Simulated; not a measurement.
# Scatterers in a linear Au chain

Wanted: T(E), conductance and thermopower of the chain with each of a few defects.

Method: DFT PBE, plane waves, PAW; relaxation of a chain's period, in the first sound run; inputs show where later runs differ.

## Step 1: The structure

The cell holds 1 atom: 1 Au. Its edges and angles: a = 7.500 Å, b = 7.500 Å, c = 2.530 Å, α = 90.0°, β = 90.0°, γ = 90.0°. Vacuum lies along a and b. The structure's axis is c.

## Step 2: The relaxed wire

Band widths follow the bond lengths, so the chain is relaxed first. The atoms and the third cell vector are free; the box across stays fixed as vacuum. Moments are seeded so that a magnetic state can form if it lies lower. A Fermi-Dirac smearing is set since the result may be a metal. The pressure printed is a third of the stress's trace over the whole box, vacuum included; only the stress along the axis is relaxed.

Contents of input.yaml:

```yaml
crystal:
  lattice:
    - [7.5, 0.0, 0.0]
    - [0.0, 7.5, 0.0]
    - [0.0, 0.0, 2.5296]
  atoms:
    - { symbol: Au, position: [0.5, 0.5, 0.0], spin: 0.5 }
magnetization:
  spin_polarized: true
kpoints:
  mp_grid: { grid: [1, 1, 32] }
scf:
  occupations: { method: fermi_dirac, width: 0.05 }
hamiltonian:
  xc: pbe
relax:
  cell: { fix: [a, b, alpha, beta, gamma] }
  max_steps: 60
```

Started as:

```sh
> dft run input.yaml --threads 4 --pin off --max-ram 8192MiB --backend cpu --events-out ev --progress --plain --runs-dir out
```

Numbers of over 12 decimals in the logs are rounded to 6 here.

The log of the run:

```text
Engine: dft, x86_64-unknown-linux-gnu
Pseudopotentials: kind: paw
Pseudopotential: Au, paw, valence charge 19, recommended cutoff 420 eV (normal), Au.paw
Functional definition: PBE
  parameter kappa = 0.804
  parameter beta = 0.066725
  exchange = pbe_x(kappa = kappa, mu = beta*pi^2/3)
  correlation = pbe_c(beta = beta)
Crystal: 1 atoms, lattice volume = 142.290 Å³
Basis set: ecut = 420 eV, 2777 PW (Γ), exchange–correlation on 108×108×36 points (8 copies of the dense FFT grid, shifted against one another)
Bands: 14, of which v1, the nominal top of the filled ones, is band 10 counted from 1 (9 counted from 0)
Symmetry: 16 space group operations
Space group: P4/mmm (ITA 123), of the structure as read, at distance tolerance 5.2e-5 Å
Magnetic group: BNS 123.339 (UNI 999), of the structure as read, at distance tolerance 5.2e-5 Å
k-points: 17 of 32
Non-local potential: Au, projectors of the file, l = 0: 3, l = 1: 2, l = 2: 2, l = 3: 1
PAW form: soft (Blöchl's): semilocal exchange-correlation on the pseudo side does not see the compensation charge
PAW one-centre angular grid: Au, 590 points (default); XC on 64 Gauss nodes
Initial density: superposition of atomic densities (neutral atoms: chi_scale 0, normalization atom)
Starting moments: Σ|m| = 0.5 μB on 1 of 1 site
Initial wavefunctions: pseudopotential atomic-orbital guess
Functional: x = pbe(κ = 0.804, μ = 0.219515), c = pbe(β = 0.066725)
SCF iter   1: F=—  HF=-13147.974111 eV  |F-HF|=—  |Δ(HF+E_count)|=         —  Δρ=1.48e-2 (↑1.48e-2 ↓8.92e-3)  dr2=6.57e-1  dr2_m=5.57e-2  M=0.253 μB ∫|m|=0.256 μB  β_m=0.30  ethr=3.10e-3  ⟨swp⟩=5.5  Hψ=2482  notcnv=0
preconditioner: auto → LDOS  [metal: Δε(μ)=0.095 eV  Ē_g=7.935 eV  σ=0.050 eV  W_gap=0.42  n_scr=20 (ndim 8)  ℏωp=10.3 eV  f_vac=0.721  D(μ)=1.52/eV (n_scr^D=8)]
spin=Collinear: LDOS preconditioning applied to the charge; magnetization (m = ρ↑ − ρ↓) channel mixes plain (no charge-response kernel on spin).
SCF iter   2: F=—  HF=-13147.871945 eV  |F-HF|=—  |Δ(HF+E_count)|=   1.02e-1  Δρ=9.29e-3 (↑9.29e-3 ↓5.54e-3)  dr2=1.89e-1  dr2_m=3.66e-2  M=0.183 μB ∫|m|=0.198 μB  β_m=0.30  ethr=3.10e-3  ⟨swp⟩=2.0  Hψ=862  notcnv=0  defer=10
preconditioner: auto → Resta (q_TF=auto, 1.951 Å⁻¹)  ε∞=2.6  [insulator: Δε(μ)=0.150 eV  Ē_g=8.141 eV  σ=0.050 eV  W_gap=0.63  n_scr=20 (ndim 8)  ℏωp=10.3 eV  f_vac=0.725  D(μ)=1.09/eV (n_scr^D=4)  ε∞_Penn≈2.6  vacuum switching on, ρ_ref=4.8e-3 e/Å³]
spin=Collinear: Resta preconditioning applied to the charge; magnetization (m = ρ↑ − ρ↓) channel mixes plain (no charge-response kernel on spin).
SCF iter   3: F=—  HF=-13147.831816 eV  |F-HF|=—  |Δ(HF+E_count)|=   4.01e-2  Δρ=5.22e-3 (↑4.21e-3 ↓5.22e-3)  dr2=7.69e-3  dr2_m=2.58e-2  M=0.155 μB ∫|m|=0.157 μB  β_m=0.30  ethr=9.96e-4  ⟨swp⟩=2.1  Hψ=800  notcnv=0  defer=10
SCF iter   4: F=—  HF=-13147.842776 eV  |F-HF|=—  |Δ(HF+E_count)|=   1.10e-2  Δρ=3.61e-3 (↑3.61e-3 ↓3.07e-3)  dr2=6.54e-4  dr2_m=1.44e-2  M=0.144 μB ∫|m|=0.145 μB  β_m=0.30  ethr=4.05e-5  ⟨swp⟩=2.0  Hψ=1083  notcnv=0  defer=10
SCF iter   5: F=—  HF=-13147.844262 eV  |F-HF|=—  |Δ(HF+E_count)|=   1.49e-3  Δρ=2.66e-3 (↑2.55e-3 ↓2.66e-3)  dr2=2.42e-4  dr2_m=8.73e-3  M=0.131 μB ∫|m|=0.132 μB  β_m=0.30  ethr=3.44e-6  ⟨swp⟩=2.6  Hψ=842  notcnv=0  defer=10
SCF iter   6: F=—  HF=-13147.845449 eV  |F-HF|=—  |Δ(HF+E_count)|=   1.19e-3  Δρ=2.04e-3 (↑2.04e-3 ↓1.79e-3)  dr2=1.77e-4  dr2_m=4.78e-3  M=0.126 μB ∫|m|=0.126 μB  β_m=0.30  ethr=1.27e-6  ⟨swp⟩=2.1  Hψ=797  notcnv=0  defer=10
SCF iter   7: F=—  HF=-13147.846045 eV  |F-HF|=—  |Δ(HF+E_count)|=   5.96e-4  Δρ=1.64e-3 (↑1.48e-3 ↓1.64e-3)  dr2=7.27e-5  dr2_m=3.16e-3  M=0.114 μB ∫|m|=0.115 μB  β_m=0.30  ethr=9.31e-7  ⟨swp⟩=2.0  Hψ=657  notcnv=0  defer=10
Mixer restart at iter 7: flushing history
spin-set hold released at iteration 7 (site moments contracting): the magnetisation degrees of freedom join the quasi-Newton model from the next iteration; the mixer history was flushed
SCF iter   8: F=—  HF=-13147.846448 eV  |F-HF|=—  |Δ(HF+E_count)|=   4.03e-4  Δρ=1.26e-3 (↑1.19e-3 ↓1.26e-3)  dr2=1.75e-5  dr2_m=1.94e-3  M=0.108 μB ∫|m|=0.108 μB  β_m=0.63  ethr=3.82e-7  ⟨swp⟩=1.5  Hψ=560  notcnv=0  defer=10
SCF iter   9: F=—  HF=-13147.847312 eV  |F-HF|=—  |Δ(HF+E_count)|=   8.64e-4  Δρ=5.13e-4 (↑2.62e-4 ↓5.13e-4)  dr2=1.32e-4  dr2_m=1.88e-4  M=0.074 μB ∫|m|=0.074 μB  β_m=0.64  ethr=9.23e-8  ⟨swp⟩=2.6  Hψ=965  notcnv=0  defer=10
SCF iter  10: F=—  HF=-13147.847392 eV  |F-HF|=—  |Δ(HF+E_count)|=   8.02e-5  Δρ=2.74e-4 (↑2.74e-4 ↓2.35e-4)  dr2=6.49e-6  dr2_m=8.36e-5  M=0.064 μB ∫|m|=0.065 μB  β_m=0.82  ethr=9.23e-8  ⟨swp⟩=2.1  Hψ=801  notcnv=0  defer=10
SCF iter  11: F=—  HF=-13147.847484 eV  |F-HF|=—  |Δ(HF+E_count)|=   9.23e-5  Δρ=1.93e-4 (↑1.13e-4 ↓1.93e-4)  dr2=1.59e-5  dr2_m=2.93e-5  M=0.044 μB ∫|m|=0.044 μB  β_m=0.91  ethr=3.42e-8  ⟨swp⟩=2.5  Hψ=835  notcnv=0  defer=10
SCF iter  12: F=—  HF=-13147.847556 eV  |F-HF|=—  |Δ(HF+E_count)|=   7.19e-5  Δρ=7.52e-5 (↑7.52e-5 ↓3.74e-5)  dr2=2.08e-6  dr2_m=4.04e-6  M=0.018 μB ∫|m|=0.018 μB  β_m=0.95  ethr=3.42e-8  ⟨swp⟩=2.6  Hψ=874  notcnv=0  defer=10
SCF iter  13: F=—  HF=-13147.847568 eV  |F-HF|=—  |Δ(HF+E_count)|=   1.14e-5  Δρ=3.20e-5 (↑3.20e-5 ↓1.02e-5)  dr2=7.54e-7  dr2_m=5.54e-7  M=0.007 μB ∫|m|=0.007 μB  β_m=0.98  ethr=1.10e-8  ⟨swp⟩=2.1  Hψ=806  notcnv=0  defer=10
SCF iter  14: F=—  HF=-13147.847569 eV  |F-HF|=—  |Δ(HF+E_count)|=   1.67e-6  Δρ=1.78e-6 (↑1.78e-6 ↓1.63e-6)  dr2=1.40e-8  dr2_m=1.68e-10  M=-0.000 μB ∫|m|=0.000 μB  β_m=0.99  ethr=5.26e-10  ⟨swp⟩=3.0  Hψ=1910  notcnv=0
SCF iter  15: F=—  HF=-13147.847569 eV  |F-HF|=—  |Δ(HF+E_count)|=   1.12e-8  Δρ=2.06e-6 (↑2.06e-6 ↓9.02e-7)  dr2=2.19e-9  dr2_m=2.68e-9  M=-0.000 μB ∫|m|=0.000 μB  β_m=0.93  ethr=7.35e-11  ⟨swp⟩=3.8  Hψ=1336  notcnv=0
SCF iter  16: F=—  HF=-13147.847569 eV  |F-HF|=—  |Δ(HF+E_count)|=   7.73e-9  Δρ=7.90e-7 (↑7.90e-7 ↓2.76e-7)  dr2=4.72e-10  dr2_m=3.34e-10  M=-0.000 μB ∫|m|=0.000 μB  β_m=0.97  ethr=1.15e-11  ⟨swp⟩=3.2  Hψ=1263  notcnv=0
SCF iter  17: F=-13147.847569 eV  HF=-13147.847569 eV  |F-HF|=9.09e-12  |Δ(HF+E_count)|=   1.06e-9  Δρ=1.06e-7 (↑1.06e-7 ↓4.07e-8)  dr2=9.49e-12  dr2_m=6.16e-12  M=-0.000 μB ∫|m|=0.000 μB  ethr=2.48e-12  ⟨swp⟩=3.0  Hψ=1138  notcnv=0
[...]
iter 6 did not close the SCF: its close was put off for a magnetic moment that had not settled (scf_convergence_deferred on its scf_iter line)
SCF iter   6: F=-13147.858037 eV  HF=-13147.858037 eV  |F-HF|=9.86e-10  |Δ(HF+E_count)|=   1.19e-8  Δρ=1.32e-6 (↑1.32e-6 ↓1.18e-6)  dr2=1.61e-10  dr2_m=1.98e-9  M=-0.000 μB ∫|m|=0.000 μB  β_m=0.92  ethr=9.73e-12  ⟨swp⟩=1.3  Hψ=1395  notcnv=0
SCF iter   7: F=-13147.858037 eV  HF=-13147.858037 eV  |F-HF|=1.05e-9  |Δ(HF+E_count)|=   3.72e-9  Δρ=3.89e-7 (↑3.89e-7 ↓3.83e-7)  dr2=9.29e-10  dr2_m=2.02e-12  M=-0.000 μB ∫|m|=0.000 μB  ethr=1.00e-12  ⟨swp⟩=1.0  Hψ=1567  notcnv=0
the starting moments were not kept: the SCF closed with an absolute magnetisation of 8.3e-7 μB, where they sum to 0.5 μB in size (1 site). That is at most 0.1 of that sum. Measured as dr2_m measures the in/out step, that magnetisation stands 3.4e-13 eV from none, at or under the dr2_threshold of 6.5e-8 eV: it is no larger than a step whose dr2_m would equal this threshold.
SCF 3 converged in 7 iterations: F = -13147.858037 eV  dr2 = 9.29e-10
relax step   3: F+E_penalty+E_count = -13147.85803720 eV  Δ(F+E_penalty+E_count) = -1.914e-4 eV  max|allowed force component| = 0.000e0 eV/Å  Δτ_max = 0.0000 Å  P = -0.053 GPa  Ω = 145.202 Å³  energy of the carried Pulay correction = -1.896e-4 eV  fix = [a, b, alpha, beta, gamma]  reactions: a -0.088, b -0.088 GPa  (7 SCF iters, dr2 threshold 6.49e-8 eV, accepted)
Initial wavefunctions: pseudopotential atomic-orbital guess (no wavefunctions were taken with the density)
iter 1 solved again at ethr=4.31e-7 eV; its pass at ethr=3.10e-3 eV (dr2=8.19e-5 eV) is discarded
SCF iter   1: F=—  HF=-13147.857285 eV  |F-HF|=—  |Δ(HF+E_count)|=         —  Δρ=4.42e-5 (↑4.42e-5 ↓4.41e-5)  dr2=6.79e-7  dr2_m=2.00e-12  M=-0.000 μB ∫|m|=0.000 μB  β_m=0.30  ethr=4.31e-7  ⟨swp⟩=3.0  Hψ=3906  notcnv=0
preconditioner: auto → LDOS  [metal: Δε(μ)=0.105 eV  Ē_g=8.262 eV  σ=0.050 eV  W_gap=0.48  n_scr=20 (ndim 8)  ℏωp=10.2 eV  f_vac=0.725  D(μ)=1.82/eV (n_scr^D=8)]
spin=Collinear: LDOS preconditioning applied to the charge; magnetization (m = ρ↑ − ρ↓) channel mixes plain (no charge-response kernel on spin).
SCF iter   2: F=—  HF=-13147.857679 eV  |F-HF|=—  |Δ(HF+E_count)|=   3.94e-4  Δρ=3.08e-5 (↑3.08e-5 ↓3.07e-5)  dr2=2.29e-7  dr2_m=1.09e-12  M=-0.000 μB ∫|m|=0.000 μB  β_m=0.52  ethr=3.58e-9  ⟨swp⟩=2.1  Hψ=662  notcnv=0
SCF iter   3: F=—  HF=-13147.858133 eV  |F-HF|=—  |Δ(HF+E_count)|=   4.54e-4  Δρ=7.44e-6 (↑7.44e-6 ↓7.43e-6)  dr2=6.56e-8  dr2_m=1.30e-13  M=-0.000 μB ∫|m|=0.000 μB  β_m=0.76  ethr=1.20e-9  ⟨swp⟩=3.1  Hψ=932  notcnv=0
SCF iter   4: F=—  HF=-13147.858183 eV  |F-HF|=—  |Δ(HF+E_count)|=   5.04e-5  Δρ=1.88e-6 (↑1.88e-6 ↓1.87e-6)  dr2=9.10e-9  dr2_m=2.86e-14  M=-0.000 μB ∫|m|=0.000 μB  β_m=0.79  ethr=3.45e-10  ⟨swp⟩=2.9  Hψ=904  notcnv=0
SCF iter   5: F=—  HF=-13147.858192 eV  |F-HF|=—  |Δ(HF+E_count)|=   9.23e-6  Δρ=3.60e-7 (↑3.56e-7 ↓3.60e-7)  dr2=1.29e-9  dr2_m=1.32e-14  M=-0.000 μB ∫|m|=0.000 μB  β_m=0.89  ethr=4.79e-11  ⟨swp⟩=2.6  Hψ=684  notcnv=0
SCF iter   6: F=—  HF=-13147.858192 eV  |F-HF|=—  |Δ(HF+E_count)|=   1.24e-7  Δρ=7.16e-8 (↑7.16e-8 ↓7.15e-8)  dr2=2.62e-11  dr2_m=4.97e-15  M=-0.000 μB ∫|m|=0.000 μB  β_m=0.89  ethr=6.81e-12  ⟨swp⟩=2.5  Hψ=654  notcnv=0
SCF iter   7: F=—  HF=-13147.858206 eV  |F-HF|=—  |Δ(HF+E_count)|=   1.36e-5  Δρ=3.10e-7 (↑3.07e-7 ↓3.10e-7)  dr2=1.95e-9  dr2_m=2.64e-15  M=-0.000 μB ∫|m|=0.000 μB  β_m=0.89  ethr=1.00e-12  ⟨swp⟩=8.5  Hψ=2294  notcnv=0
SCF iter   8: F=—  HF=-13147.858206 eV  |F-HF|=—  |Δ(HF+E_count)|=  2.55e-10  Δρ=3.13e-7 (↑3.11e-7 ↓3.13e-7)  dr2=2.01e-9  dr2_m=2.25e-15  M=-0.000 μB ∫|m|=0.000 μB  β_m=0.68  ethr=1.00e-12  ⟨swp⟩=1.3  Hψ=486  notcnv=0
SCF iter   9: F=—  HF=-13147.858206 eV  |F-HF|=—  |Δ(HF+E_count)|=   1.84e-9  Δρ=3.98e-7 (↑3.97e-7 ↓3.98e-7)  dr2=3.29e-9  dr2_m=1.78e-15  M=-0.000 μB ∫|m|=0.000 μB  β_m=0.46  ethr=1.00e-12  ⟨swp⟩=2.0  Hψ=584  notcnv=0
SCF iter  10: F=—  HF=-13147.858206 eV  |F-HF|=—  |Δ(HF+E_count)|=   3.76e-9  Δρ=1.70e-7 (↑1.68e-7 ↓1.70e-7)  dr2=5.95e-10  dr2_m=3.83e-15  M=-0.000 μB ∫|m|=0.000 μB  β_m=0.45  ethr=1.00e-12  ⟨swp⟩=2.1  Hψ=670  notcnv=0
SCF iter  11: F=-13147.858206 eV  HF=-13147.858206 eV  |F-HF|=1.46e-11  |Δ(HF+E_count)|=   1.27e-9  Δρ=1.34e-8 (↑1.34e-8 ↓1.17e-8)  dr2=7.14e-13  dr2_m=4.40e-15  M=-0.000 μB ∫|m|=0.000 μB  ethr=1.00e-12  ⟨swp⟩=4.2  Hψ=2098  notcnv=0
the starting moments were not kept: the SCF closed with an absolute magnetisation of 2.4e-7 μB, where they sum to 0.5 μB in size (1 site). That is at most 0.1 of that sum. Measured as dr2_m measures the in/out step, that magnetisation stands 3.7e-14 eV from none, at or under the dr2_threshold of 1.0e-11 eV: it is no larger than a step whose dr2_m would equal this threshold.
SCF 4 converged in 11 iterations: F = -13147.858206 eV  dr2 = 7.14e-13
relax step   4: F+E_penalty+E_count = -13147.85820603 eV  Δ(F+E_penalty+E_count) = -1.688e-4 eV  max|allowed force component| = 0.000e0 eV/Å  Δτ_max = 0.0000 Å  P = -0.054 GPa  Ω = 145.202 Å³  fix = [a, b, alpha, beta, gamma]  reactions: a -0.089, b -0.089 GPa  stress off target by 1.48e-2 GPa on what of the cell is left free  SCF on the basis re-selected at this cell (its energy is not comparable with the rows above)  (11 SCF iters)
basis re-selected at this cell: Δ(F+E_penalty+E_count) = -1.688e-4 eV, ΔP = -0.001 GPa vs the last step (what re-selecting the basis moved, of the pressure what is left beyond the Pulay correction that the steps carried, after the strain that the cell walked since its last selection, with what the two solves' SCF thresholds leave and, on support functions, any second-order correction that the steps lacked; it is no measure of the basis error at this ecutwfc). This SCF's stress stands 1.48e-2 GPa from its target on what of the cell is left free (relax.cell.stress_tol is 5.00e-2 GPa) and its largest allowed force component is 0.00e0 eV/Å (relax.f_tol is 1.00e-2 eV/Å): [rest of the remark cut]
SCF converged after 11 iterations
Magnetization: -0.0000 μB (9.5000 up, 9.5000 down)
Absolute magnetization: 0.0000 μB (∫|ρ↑−ρ↓|, with the PAW one-centre terms)
Spin contamination: 0.0000 ħ² per cell (⟨S²⟩ above its minimum at these occupations)
Per-site moments (μB) at R_I (Å): [(-2.2095021831395295e-7, 1.064812)]
Free energy (F): -13147.858206 eV
Harris-Foulkes:  -13147.858206 eV  (|F-HF|=1.46e-11)
Internal energy: -13147.843030 eV  (E = F + TS)
E sigma→0 (E₀):  -13147.850618 eV
Entropy (-TS):   -0.015176 eV (-15.176 meV/atom)
Fermi energy:    -3.448506 eV
--- Per-component energies (eV) ---
  E_band       = -614.321969
  E_kinetic    = 605.894811
  E_local      = -5681.251271  (includes V_loc(G=0)·N_el)
  E_nonlocal   = 75.168272
  E_hartree    = 2511.116528
  E_xc         = -226.029105
  E_vxc        = -272.226662  (∫ρ·V_xc dr)
  E_paw        = -9708.031048  (= ΣΔE_a)
  E_vpaw       = -364.141558  (= ΣTr[D̂ρ^β])
  E_aug_tail   = 0.001445  (compensation charges beyond the density's cutoff)
  E_ewald      = -724.712662
  E_smearing   = -0.015176  (= −TS)
  E_closure    = -0.000000  (closes the sum)
  Σ components = -13147.858206   (vs F -13147.858206, Δ=0.00e0)
--- Forces (eV/Å), atoms counted from 1 ---
  atom   1  Au     0.00000000    -0.00000000     0.00000000
  max |Σ_I F_I| component: 7.57e-29 eV/Å
--- Stress (GPa, compression-positive) ---
       -0.088906       0.000000       0.000000
        0.000000      -0.088906       0.000000
        0.000000       0.000000       0.014783
  P = ⅓ Tr σ = -0.0543 GPa (-0.543 kbar)
--- Relaxed structure (3 steps of the walk, 3 accepted, 1 SCFs on fresh bases) ---
  F+E_penalty+E_count = -13147.85820603 eV   max|allowed force component| = 0.000e0 eV/Å   (the final SCF, on the basis selected at the relaxed cell)
  cell:  # Å, volume = 145.2016 Å³
    - [7.5, 0.0, 0.0]
    - [0.0, 7.5, 0.0]
    - [0.0, 0.0, 2.581361]
  atoms:
    - { symbol: Au, position: [0.5, 0.5, 0.0] }
```

The job ended after 6.2 s (4 threads of Intel Xeon 6975P-C (Granite Rapids), shared host; peak memory 0.47 GiB).

The steps of the relaxation:

```csv
step,energy less that of the first step (eV),largest force component (eV/Å),pressure (GPa),volume (Å³)
1,0.0000,0.0000,0.34,142.29
2,-0.0103,0.0000,-0.01,144.81
3,-0.0105,0.0000,-0.05,145.20
4*,-0.0106,0.0000,-0.05,145.20
```

Relaxation steps marked * repeat the geometry before them on a plane-wave basis chosen anew for their cell, so energy and pressure can jump there.

```csv
cell as run,before,after,change
c (Å),2.530,2.581,+2.0 %
```

Final coordinates:

```xyz
1
Lattice="7.5000 0.0000 0.0000 0.0000 7.5000 0.0000 0.0000 0.0000 2.5814" Properties=species:S:1:pos:R:3
Au    3.7500    3.7500    0.0000
```

Numbers from this step:

```
energy at zero smearing    : -13147.8506 eV
cell length along the wire : 2.581 Å
```

The cell's length comes to 2.581 Å with no moment.

(Continued in part 2 of 3.)

[Logs are printed without paths, hosts, clocks, repeated set-up lines and the standing remarks that a program may print on its own settings, such as how far it seeks lower states.]

[Hosts, paths, dates, database ids (printed as entryN), source tags and the programs' standing remarks are cut or masked in the printed files.]
